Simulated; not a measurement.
## Na(110) film, 1 layer, flat: channels in plane against thickness

Wanted: in-plane conductance by layer count, from Na(110) film, 1 layer, flat.

Method: plane-wave DFT, PBE, PAW files; ballistic transport by layer matching (Landauer), zero bias.

### Step 1. Set-up

The cell holds 2 atoms: 2 Na. Its edges and angles: a = 11.000 Å, b = 4.291 Å, c = 6.068 Å, α = 90.0°, β = 90.0°, γ = 90.0°. It derives from Na. Vacuum lies along a. The structure's axis is c.

### Step 2. With 1 layer

Vacuum lies along the first vector, which takes one k-point, and the current runs in the film's plane. One period is a perfect wire, so its channels are the result. Energies from -0.27 to 0.27 eV in steps of 0.036 eV cover the slope of the Fermi function at 300 K, so the program can form a conductance.

Input file input.yaml:

```yaml
crystal:
  lattice:
    - [11.0, 0.0, 0.0]
    - [0.0, 4.2906, 0.0]
    - [0.0, 0.0, 6.0678247107]
  atoms:
    - { symbol: Na, position: [0.4090909091, 0.0, 0.0] }
    - { symbol: Na, position: [0.4090909091, 0.5, 0.5] }
kpoints:
  mp_grid: { grid: [1, 10, 7] }
hamiltonian:
  xc: pbe
scf:
  occupations: { method: fermi_dirac, width: 0.1 }
output:
  transmission:
    leads: [[0, 0]]
    kmesh: [1, 28]
    e_range: [-0.27, 0.27]
    de: 0.036
```

Command:

```console
dft run input.yaml --threads 4 --pin off --max-ram 8192MiB --backend cpu --events-out ev --progress --plain --runs-dir out
```

Numbers of over 12 decimals in the logs are rounded to 6 here.

Output:

```text
Engine: dft, x86_64-unknown-linux-gnu
Pseudopotentials: kind: paw
Pseudopotential: Na, paw, valence charge 9, recommended cutoff 420 eV (normal), Na.paw
Functional definition: PBE
  parameter kappa = 0.804
  parameter beta = 0.066725
  exchange = pbe_x(kappa = kappa, mu = beta*pi^2/3)
  correlation = pbe_c(beta = beta)
Crystal: 2 atoms, lattice volume = 286.381 Å³
Basis set: ecut = 420 eV, 5611 PW (Γ)
Bands: 13, of which v1, the nominal top of the filled ones, is band 9 counted from 1 (8 counted from 0)
Symmetry: 16 space group operations
Space group: Cmmm (ITA 65), of the structure as read, at distance tolerance 6.6e-5 Å
k-points: 24 of 70
Non-local potential: Na, projectors of the file, l = 0: 3, l = 1: 2, l = 2: 1
PAW form: soft (Blöchl's): semilocal exchange-correlation on the pseudo side does not see the compensation charge
PAW one-centre angular grid: Na, 110 points (default); XC on 64 Gauss nodes
Initial density: superposition of atomic densities (neutral atoms: chi_scale 0, normalization atom), corrected by the library's trained network
Initial wavefunctions: pseudopotential atomic-orbital guess
Functional: x = pbe(κ = 0.804, μ = 0.219515), c = pbe(β = 0.066725)
SCF iter   1: F=—  HF=-2972.223815 eV  |F-HF|=—  |Δ(HF+E_count)|=         —  Δρ=2.94e-4  dr2=1.35e-3  ethr=1.77e-3  ⟨swp⟩=5.7  Hψ=1673  notcnv=0
preconditioner: auto → LDOS  [insulator: Δε(μ)=0.382 eV  Ē_g=3.049 eV  σ=0.100 eV  W_gap=0.74  n_scr=22 (ndim 8)  ℏωp=3.1 eV  f_vac=0.554  D(μ)=0.79/eV (n_scr^D=2)  ε∞_Penn≈2.0  β→1.0]
SCF iter   2: F=—  HF=-2972.227498 eV  |F-HF|=—  |Δ(HF+E_count)|=   3.68e-3  Δρ=2.22e-4  dr2=1.14e-4  ethr=7.53e-6  ⟨swp⟩=2.2  Hψ=811  notcnv=0
SCF iter   3: F=—  HF=-2972.227558 eV  |F-HF|=—  |Δ(HF+E_count)|=   5.99e-5  Δρ=1.62e-4  dr2=4.13e-5  ethr=6.35e-7  ⟨swp⟩=2.0  Hψ=534  notcnv=0
SCF iter   4: F=—  HF=-2972.227508 eV  |F-HF|=—  |Δ(HF+E_count)|=   4.99e-5  Δρ=2.25e-5  dr2=3.75e-6  ethr=2.29e-7  ⟨swp⟩=2.0  Hψ=526  notcnv=0
iter 5 did not close the SCF: its close was put off for the readings that it lacked (scf_convergence_deferred on its scf_iter line)
SCF iter   5: F=-2972.227508 eV  HF=-2972.227508 eV  |F-HF|=3.97e-9  |Δ(HF+E_count)|=   5.48e-7  Δρ=2.87e-6  dr2=4.12e-8  ethr=2.08e-8  ⟨swp⟩=1.9  Hψ=342  notcnv=0
SCF iter   6: F=-2972.227508 eV  HF=-2972.227508 eV  |F-HF|=5.71e-10  |Δ(HF+E_count)|=   9.52e-9  Δρ=2.66e-7  dr2=2.74e-10  ethr=2.29e-10  ⟨swp⟩=1.7  Hψ=1092  notcnv=0
SCF 1 converged in 6 iterations: F = -2972.227508 eV  dr2 = 2.74e-10
  greatest PAW one-centre occupation: 0.999 electrons in one spin orbital (limit 2), on the Na atom at site 1 (counted from 0), in its partial waves of l = 0
transmission: 16 of 120 steps passed
transmission: 24 of 120 steps passed
[...]
transmission: 120 of 120 steps passed
SCF converged after 6 iterations
Free energy (F): -2972.227508 eV
Harris-Foulkes:  -2972.227508 eV  (|F-HF|=5.71e-10)
Internal energy: -2972.197913 eV  (E = F + TS)
E sigma→0 (E₀):  -2972.212711 eV
Entropy (-TS):   -0.029596 eV (-14.798 meV/atom)
Fermi energy:    -1.559017 eV
--- Per-component energies (eV) ---
  E_band       = -547.751735
  E_kinetic    = 239.389189
  E_local      = -4372.966774  (includes V_loc(G=0)·N_el)
  E_nonlocal   = 230.030471
  E_hartree    = 1766.471888
  E_xc         = -75.597402
  E_vxc        = -97.079542  (∫ρ·V_xc dr)
  E_paw        = -526.395218  (= ΣΔE_a)
  E_vpaw       = -80.068981  (= ΣTr[D̂ρ^β])
  E_aug_tail   = -0.000060  (compensation charges beyond the density's cutoff)
  E_ewald      = -233.130007
  E_smearing   = -0.029596  (= −TS)
  E_closure    = 0.000000  (closes the sum)
  Σ components = -2972.227508   (vs F -2972.227508, Δ=0.00e0)
--- Band table (eV; the first three rows and the last of 24) ---
  k-point 0: bands = [... 5 lower, -26.8922, -26.8848, -26.8820, -3.4425, -0.7189, 0.3300, 0.6571, 0.9454]
  k-point 1: bands = [... 5 lower, -26.8917, -26.8860, -26.8825, -3.3570, -0.6379, -0.4587, 0.7404, 1.8701]
  k-point 2: bands = [... 5 lower, -26.8903, -26.8894, -26.8839, -3.1011, -1.3452, -0.3949, 0.9901, 1.3079]
  k-point 23: bands = [... 5 lower, -26.9038, -26.8838, -26.8838, -0.6716, -0.6716, -0.0162, -0.0162, 1.9936]
--- Transmission ---
  basis      : 419 plane waves across, 8 finite elements along
  points     : 15, standing for a mesh of 1 x 28
  filling    : by the input's occupations and mesh, since the crystals that have channels conduct as metals do. If one of these is a semiconductor, that mesh has misplaced its level
  energies   : 16 from -0.270000 to 0.270000 eV about the Fermi level, 0.036000 eV apart; the leads are filled to 0.000000 eV, and channels, transmission and decay are at 0.018000 eV
  crystal 0  : Na2, at the sites [0, 0], period 6.0678 Å: whole cells are its period
    offset         : up to 0.0000 Å between an atom of the period and one for which it stands
    filled         : 30.6 meV over the level at which it is neutral
    channels       : 9.642857e-1 a spin
    conductance    : 1.5809e14 S/m² at 300 K; may be off by some 0.0 % by where its bands' edges are placed, 12.3 % from the k-mesh, 0.3 % from the distance to neutral
    slowest decay  : 0.2055 /Å at (0.0000, 0.5000)
```

The job ended after 77 s (4 threads of AMD EPYC 9R45, shared host; peak memory 1.8 GiB; 4.9 min of CPU time).

In the SCF lines HF is the Harris–Foulkes energy and dr2 the Hartree energy of the density residual, in eV; the loop may stop once dr2 is under the threshold and the program's other checks hold. Hψ counts applications of the Hamiltonian.

Numbers from this step:

| Item | Value |
| --- | --- |
| free energy | -2972.2275 eV |
| energy at zero smearing | -2972.2127 eV |
| Fermi energy | -1.559 eV |
| cell area | 47.20 Å² |
| estimated errors of the lead's conductance | 0, 12.3, 0.3 % (band edges, k-mesh, distance from neutral) |
| lead conductance per cell | 0.9630 G₀ |

Per spin. Table of open channels, zone mean, lead by energy, zero at the Fermi level:

| energy (eV) | open channels, zone mean, lead |
| --- | --- |
| -0.270 | 0.893 |
| -0.234 | 0.893 |
| -0.198 | 0.893 |
| -0.162 | 0.893 |
| -0.126 | 0.893 |
| -0.090 | 0.964 |
| -0.054 | 0.964 |
| -0.018 | 0.964 |
| 0.018 | 0.964 |
| 0.054 | 0.964 |
| 0.090 | 0.964 |
| 0.126 | 0.964 |
| 0.162 | 0.964 |
| 0.198 | 1.04 |
| 0.234 | 1.04 |
| 0.270 | 1.04 |

The program's largest error estimate for it is 12 %, from the k-mesh.

### Step 3. With 2 layers, thickness 6.068 A

The film grows to 2 layers.

System of this step: Na(110) film, 2 layers, flat. The cell holds 4 atoms: 4 Na. Cell: a = 14.034 Å, b = 4.291 Å, c = 6.068 Å, α = 90.0°, β = 90.0°, γ = 90.0°. It derives from Na. Vacuum lies along a. The structure's axis is c.

input.yaml, the sections that differ from step 2:

```yaml
crystal:
  lattice:
    - [14.0339123554, 0.0, 0.0]
    - [0.0, 4.2906, 0.0]
    - [0.0, 0.0, 6.0678247107]
  atoms:
    - { symbol: Na, position: [0.3206518529, 0.0, 0.0] }
    - { symbol: Na, position: [0.3206518529, 0.5, 0.5] }
    - { symbol: Na, position: [0.5368362125, 0.5, 0.0] }
    - { symbol: Na, position: [0.5368362125, 0.0, 0.5] }
# kpoints, hamiltonian, scf, output: as in step 2
```

Output:

```text
[...]
Crystal: 4 atoms, lattice volume = 365.367 Å³
Basis set: ecut = 420 eV, 7173 PW (Γ)
Bands: 22, of which v1, the nominal top of the filled ones, is band 18 counted from 1 (17 counted from 0)
Symmetry: 16 space group operations
[...]
k-points: 24 of 70
[...]
k-point 23: bands = [... 14 lower, -26.0527, -26.0527, -0.7354, -0.7354, -0.1839, -0.1839, 0.8576, 0.8576]
--- Transmission ---
  basis      : 533 plane waves across, 8 finite elements along
  points     : 15, standing for a mesh of 1 x 28
[...]
crystal 0  : Na4, at the sites [0, 0], period 6.0678 Å: whole cells are its period
[...]
filled         : 2.4 meV over the level at which it is neutral
    channels       : 1.857143e0 a spin
[...]
[key lines of the parts left out:]
SCF converged after 6 iterations
Free energy (F): -5945.026599 eV
Fermi energy:    -0.900702 eV
```

Run time: 2.6 min. Hardware: 4 threads; peak memory 2.8 GiB.

This step gave:

* free energy: -5945.0266 eV
* energy at zero smearing: -5944.9945 eV
* Fermi energy: -0.9007 eV
* cell area: 60.21 Å²
* estimated errors of the lead's conductance: 0, 8.3, 0.1 % (band edges, k-mesh, distance from neutral)
* lead conductance per cell: 1.847 G₀

Per spin. Open channels, zone mean, lead against energy, zero at the Fermi level:

| energy (eV) | open channels, zone mean, lead |
| --- | --- |
| -0.270 | 1.71 |
| -0.234 | 1.71 |
| -0.198 | 1.79 |
| -0.162 | 1.79 |
| -0.126 | 1.79 |
| -0.090 | 1.79 |
| -0.054 | 1.79 |
| -0.018 | 1.86 |
| 0.018 | 1.86 |
| 0.054 | 1.93 |
| 0.090 | 1.93 |
| 0.126 | 1.93 |
| 0.162 | 1.93 |
| 0.198 | 2 |
| 0.234 | 2 |
| 0.270 | 2 |

The lead conductance per cell is 1.85 G₀, 1.9 times the 0.963 G₀ of the last finished run.

### Step 4. With 3 layers, thickness 9.102 A

The film grows to 3 layers.

System of this step: Na(110) film, 3 layers, flat. The cell holds 6 atoms: 6 Na. Cell: a = 17.068 Å, b = 4.291 Å, c = 6.068 Å, α = 90.0°, β = 90.0°, γ = 90.0°. It derives from Na. Vacuum lies along a. The structure's axis is c.

input.yaml, the sections that differ from step 3:

```yaml
crystal:
  lattice:
    - [17.0678247107, 0.0, 0.0]
    - [0.0, 4.2906, 0.0]
    - [0.0, 0.0, 6.0678247107]
  atoms:
    - { symbol: Na, position: [0.263653985, 0.0, 0.0] }
    - { symbol: Na, position: [0.263653985, 0.5, 0.5] }
    - { symbol: Na, position: [0.4414102256, 0.5, 0.0] }
    - { symbol: Na, position: [0.4414102256, 0.0, 0.5] }
    - { symbol: Na, position: [0.6191664661, 0.0, 0.0] }
    - { symbol: Na, position: [0.6191664661, 0.5, 0.5] }
# kpoints, hamiltonian, scf, output: as in step 3
```

Output:

```text
[...]
Crystal: 6 atoms, lattice volume = 444.354 Å³
Basis set: ecut = 420 eV, 8699 PW (Γ)
Bands: 33, of which v1, the nominal top of the filled ones, is band 27 counted from 1 (26 counted from 0)
Symmetry: 16 space group operations
[...]
k-points: 24 of 70
[...]
k-point 23: bands = [... 23 lower, -25.4487, -0.5468, -0.5468, 0.0148, 0.0148, 0.2481, 0.2481, 0.9272, ... 2 higher]
--- Transmission ---
  basis      : 647 plane waves across, 8 finite elements along
  points     : 15, standing for a mesh of 1 x 28
[...]
crystal 0  : Na6, at the sites [0, 0], period 6.0678 Å: whole cells are its period
[...]
filled         : 19.9 meV over the level at which it is neutral
    channels       : 2.821429e0 a spin
[...]
[key lines of the parts left out:]
SCF converged after 6 iterations
Free energy (F): -8917.849053 eV
Fermi energy:    -0.458855 eV
```

Elapsed: 4.9 min, on 4 threads; peak memory 4.1 GiB; 19 min of CPU time.

This step gave:

```
free energy                                : -8917.8491 eV
energy at zero smearing                    : -8917.7898 eV
Fermi energy                               : -0.4589 eV
cell area                                  : 73.23 Å²
estimated errors of the lead's conductance : 0, 5.5, 0.9 % (band edges, k-mesh, distance from neutral)
lead conductance per cell                  : 2.743 G₀
```

Per spin. Open channels, zone mean, lead against energy, zero at the Fermi level:

| energy (eV) | open channels, zone mean, lead |
| --- | --- |
| -0.270 | 2.46 |
| -0.234 | 2.54 |
| -0.198 | 2.61 |
| -0.162 | 2.61 |
| -0.126 | 2.68 |
| -0.090 | 2.68 |
| -0.054 | 2.68 |
| -0.018 | 2.68 |
| 0.018 | 2.82 |
| 0.054 | 2.82 |
| 0.090 | 2.82 |
| 0.126 | 2.82 |
| 0.162 | 2.82 |
| 0.198 | 2.82 |
| 0.234 | 2.96 |
| 0.270 | 2.96 |

The lead conductance per cell is 2.74 G₀, 49 % over the 1.85 G₀ of the last finished run.

### Step 5. With 4 layers, thickness 12.136 A

The film grows to 4 layers.

System of this step: Na(110) film, 4 layers, flat. The cell holds 8 atoms: 8 Na. Cell: a = 20.102 Å, b = 4.291 Å, c = 6.068 Å, α = 90.0°, β = 90.0°, γ = 90.0°. It derives from Na. Vacuum lies along a. The structure's axis is c.

input.yaml, the sections that differ from step 4:

```yaml
crystal:
  lattice:
    - [20.1017370661, 0.0, 0.0]
    - [0.0, 4.2906, 0.0]
    - [0.0, 0.0, 6.0678247107]
  atoms:
    - { symbol: Na, position: [0.2238612507, 0.0, 0.0] }
    - { symbol: Na, position: [0.2238612507, 0.5, 0.5] }
    - { symbol: Na, position: [0.3747891205, 0.5, 0.0] }
    - { symbol: Na, position: [0.3747891205, 0.0, 0.5] }
    - { symbol: Na, position: [0.5257169903, 0.0, 0.0] }
    - { symbol: Na, position: [0.5257169903, 0.5, 0.5] }
    - { symbol: Na, position: [0.6766448602, 0.5, 0.0] }
    - { symbol: Na, position: [0.6766448602, 0.0, 0.5] }
# kpoints, hamiltonian, scf, output: as in step 4
```

Output:

```text
[...]
Crystal: 8 atoms, lattice volume = 523.341 Å³
Basis set: ecut = 420 eV, 10253 PW (Γ)
Bands: 44, of which v1, the nominal top of the filled ones, is band 36 counted from 1 (35 counted from 0)
Symmetry: 16 space group operations
[...]
k-points: 24 of 70
[...]
k-point 23: bands = [... 32 lower, -0.3274, -0.3274, 0.1769, 0.1769, 0.2413, 0.2413, 0.6830, 0.6830, ... 4 higher]
--- Transmission ---
  basis      : 765 plane waves across, 8 finite elements along
  points     : 15, standing for a mesh of 1 x 28
[...]
crystal 0  : Na8, at the sites [0, 0], period 6.0678 Å: whole cells are its period
[...]
filled         : 9.3 meV under the level at which it is neutral
    channels       : 3.642857e0 a spin
[...]
[key lines of the parts left out:]
SCF converged after 7 iterations
Free energy (F): -11890.689206 eV
Fermi energy:    -0.161118 eV
```

It took 7.8 min on 4 threads; peak memory 5.6 GiB.

Numbers from this step:

```
free energy                                : -11890.6892 eV
energy at zero smearing                    : -11890.6156 eV
Fermi energy                               : -0.1611 eV
cell area                                  : 86.25 Å²
estimated errors of the lead's conductance : 0, 3.1, 0.4 % (band edges, k-mesh, distance from neutral)
lead conductance per cell                  : 3.599 G₀
```

Per spin. Open channels, zone mean, lead against energy, zero at the Fermi level:

| energy (eV) | open channels, zone mean, lead |
| --- | --- |
| -0.270 | 3.29 |
| -0.234 | 3.29 |
| -0.198 | 3.36 |
| -0.162 | 3.36 |
| -0.126 | 3.36 |
| -0.090 | 3.43 |
| -0.054 | 3.5 |
| -0.018 | 3.57 |
| 0.018 | 3.64 |
| 0.054 | 3.71 |
| 0.090 | 3.71 |
| 0.126 | 3.71 |
| 0.162 | 3.79 |
| 0.198 | 3.79 |
| 0.234 | 3.93 |
| 0.270 | 3.93 |

The lead conductance per cell is 3.60 G₀, 31 % over the 2.74 G₀ of the last finished run.

### Step 6. With 5 layers, thickness 15.17 A

The film grows to 5 layers.

System of this step: Na(110) film, 5 layers, flat. The cell holds 10 atoms: 10 Na. Cell: a = 23.136 Å, b = 4.291 Å, c = 6.068 Å, α = 90.0°, β = 90.0°, γ = 90.0°. It derives from Na. Vacuum lies along a. The structure's axis is c.

input.yaml, the sections that differ from step 5:

```yaml
crystal:
  lattice:
    - [23.1356494214, 0.0, 0.0]
    - [0.0, 4.2906, 0.0]
    - [0.0, 0.0, 6.0678247107]
  atoms:
    - { symbol: Na, position: [0.194505022, 0.0, 0.0] }
    - { symbol: Na, position: [0.194505022, 0.5, 0.5] }
    - { symbol: Na, position: [0.3256408419, 0.5, 0.0] }
    - { symbol: Na, position: [0.3256408419, 0.0, 0.5] }
    - { symbol: Na, position: [0.4567766618, 0.0, 0.0] }
    - { symbol: Na, position: [0.4567766618, 0.5, 0.5] }
    - { symbol: Na, position: [0.5879124817, 0.5, 0.0] }
    - { symbol: Na, position: [0.5879124817, 0.0, 0.5] }
    - { symbol: Na, position: [0.7190483015, 0.0, 0.0] }
    - { symbol: Na, position: [0.7190483015, 0.5, 0.5] }
# kpoints, hamiltonian, scf, output: as in step 5
```

Output:

```text
[...]
Crystal: 10 atoms, lattice volume = 602.328 Å³
Basis set: ecut = 420 eV, 11795 PW (Γ)
Bands: 55, of which v1, the nominal top of the filled ones, is band 45 counted from 1 (44 counted from 0)
Symmetry: 16 space group operations
[...]
k-points: 24 of 70
[...]
k-point 23: bands = [... 41 lower, -0.1600, 0.1833, 0.1833, 0.4040, 0.4040, 0.7304, 0.7304, 0.7415, ... 6 higher]
--- Transmission ---
  basis      : 883 plane waves across, 8 finite elements along
  points     : 15, standing for a mesh of 1 x 28
[...]
crystal 0  : Na10, at the sites [0, 0], period 6.0678 Å: whole cells are its period
[...]
filled         : 8.4 meV over the level at which it is neutral
    channels       : 4.535714e0 a spin
[...]
[key lines of the parts left out:]
SCF converged after 7 iterations
Free energy (F): -14863.530426 eV
Fermi energy:    0.079651 eV
```

It took 17 min on 4 threads; peak memory 4.8 GiB; 56 min of CPU time.

This step gave:

```
free energy                                : -14863.5304 eV
energy at zero smearing                    : -14863.4375 eV
Fermi energy                               : 0.07965 eV
cell area                                  : 99.27 Å²
estimated errors of the lead's conductance : 0, 2.5, 0.5 % (band edges, k-mesh, distance from neutral)
lead conductance per cell                  : 4.483 G₀
```

Per spin. The open channels, zone mean, lead by energy, zero at the Fermi level:

| energy (eV) | open channels, zone mean, lead |
| --- | --- |
| -0.270 | 3.93 |
| -0.234 | 3.93 |
| -0.198 | 4.04 |
| -0.162 | 4.18 |
| -0.126 | 4.18 |
| -0.090 | 4.25 |
| -0.054 | 4.25 |
| -0.018 | 4.46 |
| 0.018 | 4.54 |
| 0.054 | 4.54 |
| 0.090 | 4.68 |
| 0.126 | 4.68 |
| 0.162 | 4.75 |
| 0.198 | 4.75 |
| 0.234 | 4.75 |
| 0.270 | 4.89 |

The lead conductance per cell is 4.48 G₀, 25 % over the 3.60 G₀ of the last finished run.

### Step 7. Cost and result by level

Times are for 4 threads of AMD EPYC 9R45, shared host. The series side by side:

| no. | layers | lead conductance per cell (G₀) | time | memory (GiB) |
| --- | --- | --- | --- | --- |
| 1 | 1 | 0.9630 | 77 s | 1.8 |
| 2 | 2 | 1.847 | 2.6 min | 2.8 |
| 3 | 3 | 2.743 | 4.9 min | 4.1 |
| 4 | 4 | 3.599 | 7.8 min | 5.6 |
| 5 | 5 | 4.483 | 17 min | 4.8 |

The runs together. The open channels, zone mean by energy, zero at the Fermi level:

| energy (eV) | 1 | 2 | 3 | 4 | 5 |
| --- | --- | --- | --- | --- | --- |
| -0.270 | 0.893 | 1.71 | 2.46 | 3.29 | 3.93 |
| -0.234 | 0.893 | 1.71 | 2.54 | 3.29 | 3.93 |
| -0.198 | 0.893 | 1.79 | 2.61 | 3.36 | 4.04 |
| -0.162 | 0.893 | 1.79 | 2.61 | 3.36 | 4.18 |
| -0.126 | 0.893 | 1.79 | 2.68 | 3.36 | 4.18 |
| -0.090 | 0.964 | 1.79 | 2.68 | 3.43 | 4.25 |
| -0.054 | 0.964 | 1.79 | 2.68 | 3.5 | 4.25 |
| -0.018 | 0.964 | 1.86 | 2.68 | 3.57 | 4.46 |
| 0.018 | 0.964 | 1.86 | 2.82 | 3.64 | 4.54 |
| 0.054 | 0.964 | 1.93 | 2.82 | 3.71 | 4.54 |
| 0.090 | 0.964 | 1.93 | 2.82 | 3.71 | 4.68 |
| 0.126 | 0.964 | 1.93 | 2.82 | 3.71 | 4.68 |
| 0.162 | 0.964 | 1.93 | 2.82 | 3.79 | 4.75 |
| 0.198 | 1.04 | 2 | 2.82 | 3.79 | 4.75 |
| 0.234 | 1.04 | 2 | 2.96 | 3.93 | 4.75 |
| 0.270 | 1.04 | 2 | 2.96 | 3.93 | 4.89 |

### Step 8. Summary of results

| Quantity | Value |
| --- | --- |
| conductance per cell, 1 layer | 0.963 G₀ |
| conductance per cell, 2 layers | 1.85 G₀ |
| conductance per cell, 3 layers | 2.74 G₀ |
| conductance per cell, 4 layers | 3.60 G₀ |
| conductance per cell, 5 layers | 4.48 G₀ |

What this shows: The conductance per cell width goes from 0.963 G0 at 1 to 4.48 G0 at 5 layers. Over the film's own cross-section (layers × spacing × width) the conductance runs from 0.57 to 0.53×10¹⁵ S/m²; that nominal section leaves out the charge that spills into the vacuum, which flatters the thinnest films. The gains from one thickness to the next are 0.88, 0.90, 0.86 and 0.88 G0 per added layer; their spread isn't beyond the error estimates. The film repeats perfectly along the current, so nothing scatters; its faces are clean and not relaxed. The program's error estimates for the conductances, leads' steps apart, run from 2.5 to 12 %.

[Logs are printed without paths, hosts, clocks, repeated set-up lines and the standing remarks that a program may print on its own settings, such as how far it seeks lower states.]

[Hosts, paths, dates, database ids (printed as entryN), source tags and the programs' standing remarks are cut or masked in the printed files.]
